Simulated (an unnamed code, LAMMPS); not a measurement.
# A ladder of settings on water on graphene at 360 K (171 atoms), part 3 of 3

Aim: see how far forces and energy of water on graphene at 360 K (171 atoms) move when the settings change, and what each change costs. A setting counts as converged where the r.m.s. difference of forces stays under 1 % of the r.m.s. force.

unnamed code; Kohn-Sham DFT, PBE+D4, PAW (set soft_2), plane waves.

The cell: 60 C, 37 O and 74 H. The network of contacts between molecules at the start is that of the classical potential that made the cell. One k-point is far too coarse for the carbon or group-IV sheet, and it can put spurious forces of up to about 1 eV/Å on the sheet's atoms. Beside vacuum, support functions can miss their usual error bounds without a warning. Only the Γ point is sampled, in a cell whose shortest periodic width is 12 Å.

So far. Step 7 (Support functions medium): Forces differ from the reference by 10 meV/Å r.m.s., 2.1 % of their size, over a tolerance of 1 %; the energy by -5.0 meV/atom. It took 96 s and 12 cycles; the reference's time can't be set against it, since the two runs asked for unlike analyses. Step 8 (Own harder PAW set (930 eV)): Forces differ from the reference by 11 meV/Å r.m.s., 2.2 % of their size.

**11. Distances and neighbours**

These statistics describe the geometry on which the runs were made.

Normalised to the volume that the atoms fill. Pair distribution functions g(r), in bins of 0.2 Å:

| r (Å) | total | H-H | H-C | H-O | C-C | C-O | O-O |
| --- | --- | --- | --- | --- | --- | --- | --- |
| 0.90 | 2.13 | 0.00 | 0.00 | 11.35 | 0.00 | 0.00 | 0.00 |
| 1.10 | 2.04 | 0.00 | 0.00 | 10.85 | 0.00 | 0.00 | 0.00 |
| 1.30 | 0.00 | 0.00 | 0.00 | 0.00 | 0.00 | 0.00 | 0.00 |
| 1.50 | 2.49 | 0.00 | 0.00 | 0.00 | 20.25 | 0.00 | 0.00 |
| 1.70 | 0.96 | 4.21 | 0.00 | 0.90 | 0.00 | 0.00 | 0.00 |
| 1.90 | 0.57 | 0.88 | 0.00 | 2.17 | 0.00 | 0.00 | 0.00 |
| 2.10 | 0.47 | 1.34 | 0.00 | 1.19 | 0.00 | 0.00 | 0.00 |
| 2.30 | 0.39 | 1.67 | 0.00 | 0.40 | 0.00 | 0.00 | 0.00 |
| 2.50 | 2.14 | 1.77 | 0.03 | 0.72 | 13.40 | 0.00 | 0.18 |
| 2.70 | 0.52 | 1.50 | 0.03 | 0.66 | 0.00 | 0.00 | 2.29 |
| 2.90 | 1.40 | 1.41 | 0.04 | 1.31 | 5.15 | 0.00 | 5.04 |
| 3.10 | 0.73 | 1.18 | 0.25 | 1.77 | 0.00 | 0.15 | 1.62 |
| 3.30 | 0.77 | 1.23 | 0.24 | 2.01 | 0.00 | 0.20 | 1.33 |
| 3.50 | 0.76 | 1.39 | 0.21 | 1.81 | 0.00 | 0.21 | 1.28 |
| 3.70 | 1.55 | 1.42 | 0.39 | 1.82 | 5.75 | 0.27 | 1.57 |
| 3.90 | 0.90 | 1.62 | 0.45 | 1.74 | 0.00 | 0.44 | 1.35 |
| 4.10 | 0.69 | 1.31 | 0.43 | 0.98 | 0.00 | 0.55 | 1.08 |
| 4.30 | 1.35 | 1.49 | 0.48 | 1.25 | 4.50 | 0.56 | 1.17 |
| 4.50 | 0.71 | 1.11 | 0.51 | 1.04 | 0.00 | 0.64 | 1.18 |
| 4.70 | 0.82 | 1.32 | 0.64 | 1.26 | 0.00 | 0.56 | 1.15 |
| 4.90 | 1.12 | 1.16 | 0.51 | 1.06 | 3.39 | 0.57 | 1.00 |
| 5.10 | 1.10 | 1.09 | 0.53 | 1.05 | 3.13 | 0.54 | 1.44 |
| 5.30 | 0.70 | 1.06 | 0.54 | 1.21 | 0.00 | 0.50 | 0.82 |
| 5.50 | 0.75 | 1.09 | 0.60 | 1.11 | 0.00 | 0.58 | 1.51 |
| 5.70 | 0.82 | 1.02 | 0.56 | 0.97 | 1.27 | 0.53 | 0.96 |
| 5.90 | 0.72 | 1.05 | 0.64 | 1.11 | 0.00 | 0.50 | 0.93 |
| 6.10 | 0.93 | 0.98 | 0.51 | 0.99 | 2.15 | 0.56 | 1.09 |
| 6.30 | 0.69 | 0.91 | 0.57 | 1.02 | 0.00 | 0.65 | 1.15 |

Bonds by pair of elements; cutoffs follow the first minimum of g(r), held within bounds set by covalent radii, and pairs that aren't listed don't count as bonded:

| pair A-B | cutoff (Å) | bonds | mean length (Å) | spread (Å) | shortest (Å) | B about A | A about B |
| --- | --- | --- | --- | --- | --- | --- | --- |
| H-O | 1.21 | 74 | 1 | 0 | 1 | 1 | 2 |
| C-C | 1.82 | 90 | 1.42 | 0 | 1.42 | 3 | 3 |

How many atoms have how many bonded neighbours:

| element | mean | 1 | 2 | 3 |
| --- | --- | --- | --- | --- |
| C | 3 | 0 | 0 | 60 |
| H | 1 | 74 | 0 | 0 |
| O | 2 | 0 | 37 | 0 |

Hydrogen bonds between water molecules (O–O under 3.5 Å, H–O···O angle under 30°):

| hydrogen bonds to other water | molecules |
| --- | --- |
| 0 | 0 |
| 1 | 3 |
| 2 | 7 |
| 3 | 15 |
| 4 | 10 |
| 5 | 2 |

Counting bonds as in the table, all C atoms have 3, all H atoms have 1 and all O atoms have 2 bonded neighbours. The 37 water molecules hold 3.03 hydrogen bonds each to other water on average, with a mean O–O distance of 2.90 Å.

A closer look about H120, which bears the longest force: 14 atoms, nearest first, numbered in the order of the input, with positions taken from that point.

| atom | x | y | z | distance (Å) | bonds | Löwdin charge (e) | Fx | Fy | Fz (eV/Å) |
| --- | --- | --- | --- | --- | --- | --- | --- | --- | --- |
| H120 | 0.00 | 0.00 | 0.00 | 0.00 | 1 | 0.39 | -1.39 | 0.13 | 0.79 |
| O118 | -0.86 | -0.26 | 0.45 | 1.00 | 2 | -0.73 | 0.48 | -0.09 | -0.36 |
| H119 | -1.46 | 0.53 | 0.50 | 1.63 | 1 | 0.38 | 0.76 | -0.08 | -0.26 |
| O160 | 1.40 | 1.75 | 0.88 | 2.41 | 2 | -0.70 | 0.39 | -0.53 | -0.03 |
| H146 | 1.33 | 0.16 | 2.16 | 2.55 | 1 | 0.38 | 0.85 | -0.61 | 0.15 |
| H162 | 2.27 | 1.25 | 0.84 | 2.72 | 1 | 0.38 | -0.79 | 1.21 | 0.36 |
| H66 | -1.10 | -0.57 | 2.61 | 2.89 | 1 | 0.39 | 1.18 | -0.87 | 0.23 |
| H150 | 1.02 | -2.71 | -0.56 | 2.95 | 1 | 0.40 | 1.14 | -0.12 | 0.83 |
| C47 | 0.44 | -0.59 | -3.04 | 3.13 | 3 | 0.03 | -0.03 | 0.04 | 0.02 |
| C48 | -0.79 | 0.12 | -3.04 | 3.15 | 3 | 0.04 | -0.03 | 0.02 | -0.01 |
| O73 | -2.35 | 1.89 | 1.02 | 3.18 | 2 | -0.67 | -1.00 | -0.07 | 0.12 |
| O145 | 1.82 | -0.57 | 2.64 | 3.26 | 2 | -0.73 | -0.15 | 0.24 | 0.11 |
| H161 | 1.50 | 2.54 | 1.49 | 3.30 | 1 | 0.38 | 0.06 | -0.87 | -0.32 |
| H149 | 2.46 | -2.28 | 0.08 | 3.35 | 1 | 0.39 | -0.36 | -0.40 | -0.01 |

The column of bonds counts only the pairs H-O within 1.21 Å, C-C within 1.82 Å; other neighbours, such as metal atoms beside each other in a compound, aren't counted, and periodic images can show an atom twice.

**12. What came out**

```
free energy per atom        : -217.8143 eV/atom
r.m.s. force component      : 0.486 eV/Å
wall time of the 4 DFT runs : 4.1 min
```

What this shows: No finished run tests a higher cutoff or a denser k-mesh on its own, so convergence there is open. Of the numerical variants, support functions medium (2.1 %) lies over 1 %. Among the changes of functional, dispersion, potentials or spin set against this reference, functional PBEsol+D4 moves the forces most, by 78 meV/Å r.m.s. (16 %). At 171 atoms the run with support functions medium takes roughly 3.0 times the time of plane waves (whose run also made extra analyses, so the like-for-like ratio is larger), in 12 SCF cycles against 10. In energy the support functions at preset levels lie below plane waves at 420 eV. Their grid holds more waves than that cutoff, so part of the difference is likely the reference's own basis error.

No gap is quoted: the bands of a honeycomb sheet meet or nearly meet at one point of the zone, so the spacing of levels depends on whether the mesh holds it and on how the neighbours disturb the sheet. Counting bonds as in the table, all C atoms have 3, all H atoms have 1 and all O atoms have 2 bonded neighbours. The 37 water molecules hold 3.03 hydrogen bonds each to other water on average, with a mean O–O distance of 2.90 Å.

Caveats: The force components of 0.49 eV/Å r.m.s. come partly from thermal motion and partly from the difference between the classical potential and DFT, above all in bond lengths inside molecules.

Measured cost of this study's runs, whether or not they are used above (H74C60O37, 171 atoms), on shared hosts:

| program | run | level | k-mesh | cutoff | hardware | wall time |
| --- | --- | --- | --- | --- | --- | --- |
| unnamed code | SCF and DOS | PBE+D4 | 1×1×1 | 420 eV | 8 threads of Arm Neoverse V2 | 32 s |
| unnamed code | SCF and DOS | PBEsol+D4 | 1×1×1 | 420 eV | 8 threads of Arm Neoverse V2 | 26 s |
| unnamed code | SCF and DOS | PBE+D4, medium-accuracy support functions | 1×1×1 | 464 eV | 8 threads of Arm Neoverse V2 | 96 s |
| unnamed code | SCF and DOS | PBE+D4 | 1×1×1 | 930 eV | 8 threads of Arm Neoverse V2 | 91 s |

[Logs are printed without paths, hosts, clocks, repeated set-up lines and the standing remarks that a program may print on its own settings, such as how far it seeks lower states.]

[Hosts, paths, dates, database ids (printed as entryN), source tags and the programs' standing remarks are cut or masked in the printed files.]
